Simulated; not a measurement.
# W2N monolayer: phonon inputs changed

Wanted: the effect of changed and faulty phonon settings on W2N monolayer.

Program: an electronic-structure code. Level of theory: DFT PBEsol, scalar-relativistic, plane waves, PAW. Results are calculated unless marked as measured.

## (1) The structure

The cell holds 3 atoms: 1 N and 2 W. Its edges and angles: a = 2.757 Å, b = 2.757 Å, c = 28.600 Å, α = 90.0°, β = 90.0°, γ = 120.0°. Vacuum lies along c.

## (2) Modes at Γ

The cell comes from relaxations at this level that are not shown. The zone centre comes first: it holds the modes that light can see, as far as symmetry allows. No field response is asked, since the mesh shows no gap.

Input file input.yaml:

```yaml
crystal:
  lattice:
    - [2.7572366177, 0.0, 0.0]
    - [-1.3786183089, 2.3878369552, 0.0]
    - [0.0, 0.0, 28.6]
  atoms:
    - { symbol: "N", position: [0.0, 0.0, 0.3496503497] }
    - { symbol: W, position: [0.3333333333, 0.6666666667, 0.3999103818] }
    - { symbol: W, position: [0.6666666667, 0.3333333333, 0.2993903176] }
  periodic: [true, true, false]
kpoints:
  mp_grid: { grid: [18, 18, 1] }
hamiltonian:
  xc: pbesol
scf:
  occupations: { method: methfessel_paxton, width: 0.15 }
output:
  eigenvalues: true
phonons:
  method: dfpt
```

On the command line:

```console
$ dft run input.yaml --threads 8 --pin off --max-ram 14336MiB --backend cpu --events-out ev --progress --plain --runs-dir out
```

Numbers of over 12 decimals in the logs are rounded to 6 here.

Log:

```text
Warning: crystal.symmetry: narrowed to the stabiliser of the run's FFT grids — unitary ops 12 → 6. A phonons.method: dfpt run fills in the rows of the dynamical matrix that it does not solve by its symmetry operations, which is exact only for operations that map its FFT grids onto themselves: filled in by any other, the frequencies could depend on the order in which like atoms are typed, or, by more than the grids' own error, on where the crystal sits among the grids' points. Excluded: 6 operations. The run can therefore solve more perturbations, solve them on more k-points, or both, and cost more. [rest of the remark cut]
Engine: dft, aarch64-unknown-linux-gnu
Pseudopotentials: kind: paw
Pseudopotential: N, paw, valence charge 5, recommended cutoff 420 eV (normal), N.paw
Pseudopotential: W, paw, valence charge 14, recommended cutoff 420 eV (normal), W.paw
Functional definition: PBEsol
  exchange = pbesol_x
  correlation = pbesol_c
Crystal: 3 atoms, lattice volume = 188.298 Å³
Basis set: ecut = 420 eV, 3677 PW (Γ), exchange–correlation on 40×40×384 points (8 copies of the dense FFT grid, shifted against one another)
Bands: 21, of which v1, the nominal top of the filled ones, is band 17 counted from 1 (16 counted from 0)
Symmetry: 12 space group operations
k-points: 91 of 324 (irreducible under 2 space group operations, time reversal used)
Non-local potential: N, projectors of the file, l = 0: 2, l = 1: 2, l = 2: 1
Non-local potential: W, projectors of the file, l = 0: 3, l = 1: 2, l = 2: 2, l = 3: 1
PAW form: soft (Blöchl's): semilocal exchange-correlation on the pseudo side does not see the compensation charge
PAW frozen core: N, regenerated for the run's functional, and the local potential with it (the file was generated under x = pbe(κ = 0.804, μ = 0.219515), c = pbe(β = 0.066725))
PAW frozen core: W, regenerated for the run's functional, and the local potential with it (the file was generated under x = pbe(κ = 0.804, μ = 0.219515), c = pbe(β = 0.066725))
PAW one-centre angular grid: N, 110 points (default); XC on 64 Gauss nodes
PAW one-centre angular grid: W, 590 points (default); XC on 64 Gauss nodes
Initial density: superposition of atomic densities (neutral atoms: chi_scale 0, normalization atom), corrected by the library's trained network
Initial wavefunctions: pseudopotential atomic-orbital guess
Functional: x = pbesol(κ = 0.804, μ = 0.123457), c = pbesol(β = 0.046)
SCF iter   1: F=—  HF=-20888.948440 eV  |F-HF|=—  |Δ(HF+E_count)|=         —  Δρ=1.11e-2  dr2=3.46e-1  ethr=1.77e-3  ⟨swp⟩=11.9  Hψ=15888  notcnv=0
preconditioner: auto → LDOS  [metal: Δε(μ)=0.021 eV  Ē_g=7.421 eV  σ=0.150 eV  W_gap=0.12  n_scr=18 (ndim 8)  ℏωp=11.2 eV  f_vac=0.737  D(μ)=1.98/eV (n_scr^D=12)  β→1.0]
SCF iter   2: F=—  HF=-20888.895378 eV  |F-HF|=—  |Δ(HF+E_count)|=   5.31e-2  S|Δr|=    0.00e0  Δρ=4.97e-3  dr2=3.32e-2  ethr=1.05e-3  ⟨swp⟩=3.0  Hψ=4493  notcnv=0  defer=18
SCF iter   3: F=—  HF=-20888.887839 eV  |F-HF|=—  |Δ(HF+E_count)|=   7.54e-3  S|Δr|=    0.00e0  Δρ=8.56e-4  dr2=1.35e-3  ethr=1.01e-4  ⟨swp⟩=3.6  Hψ=3826  notcnv=0  defer=18
SCF iter   4: F=—  HF=-20888.887763 eV  |F-HF|=—  |Δ(HF+E_count)|=   7.67e-5  S|Δr|=    0.00e0  Δρ=2.35e-4  dr2=3.87e-4  ethr=4.09e-6  ⟨swp⟩=3.8  Hψ=4595  notcnv=0  defer=18
SCF iter   5: F=—  HF=-20888.887711 eV  |F-HF|=—  |Δ(HF+E_count)|=   5.18e-5  S|Δr|=    0.00e0  Δρ=6.07e-5  dr2=1.80e-5  ethr=1.17e-6  ⟨swp⟩=3.8  Hψ=4015  notcnv=0  defer=18
SCF iter   6: F=—  HF=-20888.887711 eV  |F-HF|=—  |Δ(HF+E_count)|=   4.81e-7  S|Δr|=    0.00e0  Δρ=1.67e-5  dr2=1.65e-6  ethr=5.44e-8  ⟨swp⟩=4.5  Hψ=4830  notcnv=0  defer=18
SCF iter   7: F=—  HF=-20888.887850 eV  |F-HF|=—  |Δ(HF+E_count)|=   1.38e-4  S|Δr|=    0.00e0  Δρ=2.66e-6  dr2=1.59e-8  ethr=5.00e-9  ⟨swp⟩=3.8  Hψ=4207  notcnv=0  defer=18
SCF iter   8: F=—  HF=-20888.887850 eV  |F-HF|=—  |Δ(HF+E_count)|=   9.05e-8  S|Δr|=    0.00e0  Δρ=6.79e-7  dr2=7.68e-10  ethr=4.81e-11  ⟨swp⟩=4.6  Hψ=5257  notcnv=0  defer=18
SCF iter   9: F=—  HF=-20888.887850 eV  |F-HF|=—  |Δ(HF+E_count)|=   3.06e-9  S|Δr|=    0.00e0  Δρ=1.36e-7  dr2=3.84e-11  ethr=2.33e-12  ⟨swp⟩=4.2  Hψ=5091  notcnv=0  defer=18
SCF iter  10: F=-20888.887850 eV  HF=-20888.887850 eV  |F-HF|=5.46e-11  |Δ(HF+E_count)|=  1.02e-10  S|Δr|=    0.00e0  Δρ=4.44e-8  dr2=3.27e-12  ethr=1.00e-12  ⟨swp⟩=19.3  Hψ=17900  notcnv=0
SCF 1 converged in 10 iterations: F = -20888.887850 eV  dr2 = 3.27e-12
  greatest PAW one-centre occupation: 1.000 electrons in one spin orbital (limit 2), on the W atom at site 2 (counted from 0), in its partial waves of l = 0
DFPT response loops at Γ: preconditioner auto → none (partly filled bands, converged f_vac=0.734); β = 0.50; Broyden in place of MSR1
SCF converged after 10 iterations
Stability not checked: this state was not tested for a lower state beside it, because cold or Methfessel-Paxton smearing, or corrected tetrahedra, fill the levels in a way that the test cannot read (fill_not_monotonic; see scf.lower_state_search)
Free energy (F): -20888.887850 eV
Harris-Foulkes:  -20888.887850 eV  (|F-HF|=5.46e-11)
Internal energy: -20888.888480 eV  (E = F + TS)
E sigma→0 (E₀):  -20888.888007 eV
Entropy (-TS):   0.000631 eV (0.210 meV/atom)
Fermi energy:    -5.417777 eV
--- Per-component energies (eV) ---
  E_band       = -1037.382388
  E_kinetic    = 1032.234647
  E_local      = -84195.197088  (includes V_loc(G=0)·N_el)
  E_nonlocal   = 52.748061
  E_hartree    = 41448.717544
  E_xc         = -588.034493
  E_vxc        = -550.761903  (∫ρ·V_xc dr)
  E_paw        = -16994.918777  (= ΣΔE_a)
  E_vpaw       = -273.841347  (= ΣTr[D̂ρ^β])
  E_aug_tail   = -0.000021  (compensation charges beyond the density's cutoff)
  E_ewald      = 38355.089964
  E_core_change = 0.471683  (= ΣΔE_core)
  E_smearing   = 0.000631  (= −TS)
  E_closure    = 0.000000  (closes the sum)
  Σ components = -20888.887850   (vs F -20888.887850, Δ=0.00e0)
--- Band table (eV; the first three rows and the last of 91) ---
  k-point 0: bands = [... 13 lower, -6.8718, -6.7039, -6.5393, -6.4913, -6.4913, -4.7098, -4.7098, -3.7274]
  k-point 1: bands = [... 13 lower, -7.1061, -6.7768, -6.7267, -6.3671, -6.1504, -4.8690, -4.7487, -3.6400]
  k-point 2: bands = [... 13 lower, -7.7121, -6.9336, -6.5987, -5.9993, -5.9355, -5.1090, -4.7603, -3.4818]
  k-point 90: bands = [... 13 lower, -7.4532, -7.2231, -6.7655, -5.2450, -4.1333, -3.6808, -2.1887, -1.9919]
--- Phonons (Γ-DFPT): 6 representative perturbations + reference, on 91 of 324 k-points (Σ response iterations 35) ---
  ASR residual: 8.049e-5 → 0.000e0 eV/Å²; symmetrization residual: 1.640e-5 eV/Å²
  The last average, over the group as it would stand without the narrowing to the FFT grids, took up to 6.283e-7 eV/Å² of the zone centre's force constants
  ASR residual per site (eV/Å²): 4.05e-5 8.04e-5 8.05e-5
  Γ frequencies (cm⁻¹): 0.00 0.00 0.00 93.98 93.98 146.82 332.16 332.16 609.24
  non-analytic LO–TO correction: not included (Born effective charges unavailable; polar crystals: no LO–TO splitting at Γ)
```

Wall time 42 s (8 threads of Arm Neoverse V2, shared host); peak memory 1.4 GiB.

Reading the cycles: dr2 is the Hartree energy of the density residual (eV), the measure of convergence; HF is the Harris–Foulkes estimate of the energy, which meets the free energy F at convergence.

Numbers from this step:

```yaml
gap_on_the_k_mesh: 0 eV
sum_rule_residual_before_enforcement: 8.05e-5 eV/Å²
point_group: -3m
area_per_atom: 2.195 Å²
highest_optical_mode_at_the_zone_centre_no_lo_to_term: 609.2 cm⁻¹
lowest_optical_zone_centre_mode: 93.98 cm⁻¹
```

Patterns of degenerate modes are one choice out of their space. The modes at Γ (shares of kinetic energy by element, %):

```csv
mode,frequency (cm⁻¹),symmetry,N %,W %
1,0.0,acoustic,4,96
2,0.0,acoustic,4,96
3,0.0,acoustic,4,96
4,94.0,Eg,0,100
5,94.0,Eg,0,100
6,146.8,A1g,0,100
7,332.2,Eu,96,4
8,332.2,Eu,96,4
9,609.2,A2u,96,4
```

Displacements in mode 4 (94.0 cm⁻¹), the largest set to 1:
```
N1   0.00  0.00  0.00
W2   0.00  1.00  0.00
W3   0.00 -1.00  0.00
```

Displacements in mode 9 (609.2 cm⁻¹), the largest set to 1:
```
N1   0.00  0.00  1.00
W2   0.00  0.00 -0.04
W3   0.00  0.00 -0.04
```

Before it was imposed, the acoustic sum rule was missed by 8.0e-5 eV/Å². Small misses are needed for a sound result but don't prove that mesh and cutoff are converged. The lowest optical mode is real, 94.0 cm⁻¹.

## (3) Phonons on a q mesh

Stability and thermal properties need the whole zone. Linear response on a 6×6×1 q mesh gives force constants as far as a supercell of that size would.

input.yaml, as its differences from that of step 2:

```diff
@@ -20 +20,10 @@
   method: dfpt
+  qmesh: [6, 6, 1]
+  temperatures: { t_max: 1000, t_step: 50 }
+  qpath:
+    path:
+      - [0.0, 0.0, 0.0]
+      - [0.5, 0.0, 0.0]
+      - [0.33333333, 0.33333333, 0.0]
+      - [0.0, 0.0, 0.0]
+    npoints: 10
```

Log:

```text
[...]
Crystal: 3 atoms, lattice volume = 188.298 Å³
Basis set: ecut = 420 eV, 3677 PW (Γ), exchange–correlation on 40×40×384 points (8 copies of the dense FFT grid, shifted against one another)
Bands: 21, of which v1, the nominal top of the filled ones, is band 17 counted from 1 (16 counted from 0)
Symmetry: 12 space group operations
k-points: 37 of 324 (irreducible under 6 space group operations, time reversal used)
[...]
SCF iter   1: F=—  HF=-20888.948624 eV  |F-HF|=—  |Δ(HF+E_count)|=         —  Δρ=1.11e-2  dr2=3.46e-1  ethr=1.77e-3  ⟨swp⟩=12.0  Hψ=6486  notcnv=0
[...]
SCF iter  10: F=-20888.887850 eV  HF=-20888.887850 eV  |F-HF|=7.28e-11  |Δ(HF+E_count)|=  1.60e-10  S|Δr|=    0.00e0  Δρ=4.71e-8  dr2=3.59e-12  ethr=1.00e-12  ⟨swp⟩=19.1  Hψ=7304  notcnv=0
SCF 1 converged in 10 iterations: F = -20888.887850 eV  dr2 = 3.59e-12
[...]
phonons: the bands overlap, so this run is a metal and interpolates without the dipole-dipole term. If the crystal is really an insulator or semiconductor, its LO-TO splitting is missing
NSCF: frozen V_eff on 37 k-points
WARN: eigensolver did not converge in 2 slots of this pass, the one above among them; of largest residual over every band (k=7): 1 band(s) unlocked (lowest unlocked band 20, counted from 0; max residual 4.61e-4 eV among the unlocked bands, 4.61e-4 eV over every band); of lowest unlocked band (k=7): band 20
[...]
DFPT response loops at q = (0, 0, 0) (fractional): preconditioner auto → none (partly filled bands, converged f_vac=0.734); β = 0.50; Broyden in place of MSR1
[...]
SCF converged after 10 iterations
[...]
Free energy (F): -20888.887850 eV
[...]
Internal energy: -20888.888480 eV  (E = F + TS)
E sigma→0 (E₀):  -20888.888007 eV
Entropy (-TS):   0.000631 eV (0.210 meV/atom)
Fermi energy:    -5.417776 eV
[...]
--- Band table (eV; the first three rows and the last of 37) ---
  k-point 0: bands = [... 13 lower, -6.8718, -6.7039, -6.5393, -6.4913, -6.4913, -4.7098, -4.7098, -3.7274]
  k-point 1: bands = [... 13 lower, -7.1061, -6.7768, -6.7267, -6.3671, -6.1504, -4.8690, -4.7487, -3.6400]
  k-point 2: bands = [... 13 lower, -7.7121, -6.9336, -6.5987, -5.9993, -5.9355, -5.1090, -4.7603, -3.4818]
  k-point 36: bands = [... 13 lower, -7.0621, -7.0621, -6.7935, -4.7204, -4.7204, -3.0522, -3.0522, -2.2075]
--- Phonons (Γ-DFPT): 6 representative perturbations + reference (Σ response iterations 32) ---
  ASR residual: 4.875e-5 → 0.000e0 eV/Å²; symmetrization residual: 5.520e-6 eV/Å²
[...]
ASR residual per site (eV/Å²): 2.85e-5 4.88e-5 4.73e-5
  Γ frequencies (cm⁻¹): 0.00 0.00 0.00 93.98 93.98 146.82 332.16 332.16 609.24
--- Phonons (arbitrary-q DFPT): 7 irreducible q on the 6×6×1 mesh ---
  q = [0.0000, 0.0000, 0.0000] (star 1, of the zone-centre solve; hermiticity 5.99e-7, symmetrization 3.95e-11, taken by the last average 2.50e-8): -0.00 -0.00 -0.00 93.98 93.98 146.82 332.16 332.16 609.24
  q = [0.0000, 0.1667, 0.0000] (star 6, 9 solved perturbations on 171 of 324 k-point pairs; hermiticity 4.42e-7, symmetrization 3.68e-10, taken by the last average 3.32e-8): 42.04 67.86 80.54 88.05 119.24 145.95 305.88 346.86 592.21
[...]
q = [0.1667, 0.1667, 0.0000] (star 6, 6 solved perturbations in 1485 linear systems a pass and spin channel, the states on 324 of 324 k-point pairs; hermiticity 3.85e-7, symmetrization 1.30e-10, taken by the last average 3.89e-8): 77.21 78.02 88.61 117.71 155.43 170.20 347.34 436.17 594.71
[...]
sum rule: each row above includes the acoustic sum rule's correction from the zone centre's row sums; it moved no ω² by more than (0.74 cm⁻¹)²
  mesh force constants: q→R imaginary residual 4.18e-18; ASR residual 4.875e-5 → 0.000e0 eV/Å²; symmetrization residual 1.243e-14 eV/Å²
  interpolated dispersion: 31 rows × 9 modes
  density of states and harmonic sums: on the 30×30×1 q-mesh, interpolated from the force constants of a 6×6×1 supercell (no non-analytic term)
  largest difference from the sums on the solved wave vectors: F 1.24e-2 eV, S 1.24e-5 and C_V 1.46e-6 eV/K
  zero-point energy: 0.131380 eV/cell   skipped modes (ω ≤ 0): 47, of them read as no rigid motion or as one in doubt: 44 (4.967e-1 modes/cell left out, lowest -80.48 cm⁻¹)   left out of the sums: 5.56e-2 of the cell's modes: C_V's classical limit lies that fraction below 3 k_B per atom; for a crystal, a wire or a layer, F and S can be off by more, and a phonons.interpolated_qmesh denser along its periods is the remedy for the sampling
```

Run time: 8.2 min. Hardware: 8 threads; peak memory 2.7 GiB.

Numbers from this step:

* sum-rule residual before enforcement: 4.88e-5 eV/Å²
* lowest frequency on the path: -80.48 cm⁻¹
* highest frequency on the path or at a solved wavevector: 609.2 cm⁻¹
* lowest mode on the q mesh (acoustic modes at Γ apart): -80.48 cm⁻¹

Frequencies (cm⁻¹) solved at each irreducible wavevector; negative means imaginary. Frequencies by wavevector, by row:

```csv
q in reciprocal lattice units,star,mode 1,mode 2,mode 3,mode 4,mode 5,mode 6,mode 7,mode 8,mode 9
0 0 0,1,0,0,0,94,94,146.8,332.2,332.2,609.2
0 0.1667 0,6,42,67.9,80.5,88,119.2,145.9,305.9,346.9,592.2
0 0.3333 0,6,49,104.6,118.1,122,165,180.5,354.2,486.6,569.5
0 -0.5 0,3,-80.5,136.2,142.9,165.5,185.7,207.4,393.3,504.8,585.7
0.1667 0.1667 0,6,77.2,78,88.6,117.7,155.4,170.2,347.3,436.2,594.7
0.1667 0.3333 0,12,-60.5,119.3,141.3,147.7,177.1,196.8,402,503,563.8
0.3333 0.3333 0,2,88.4,88.4,166.3,167.4,167.4,194.8,492,492,560.6
```

Symmetry leaves 7 wavevectors to solve. The lowest mode among them, the acoustic zeros apart, lies at q = (0, -0.5, 0) and is imaginary, 80.5i cm⁻¹, so the energy falls along it.

[end of part 1 of 2]

[Logs are printed without paths, hosts, clocks, repeated set-up lines and the standing remarks that a program may print on its own settings, such as how far it seeks lower states.]

[Hosts, paths, dates, database ids (printed as entryN), source tags and the programs' standing remarks are cut or masked in the printed files.]
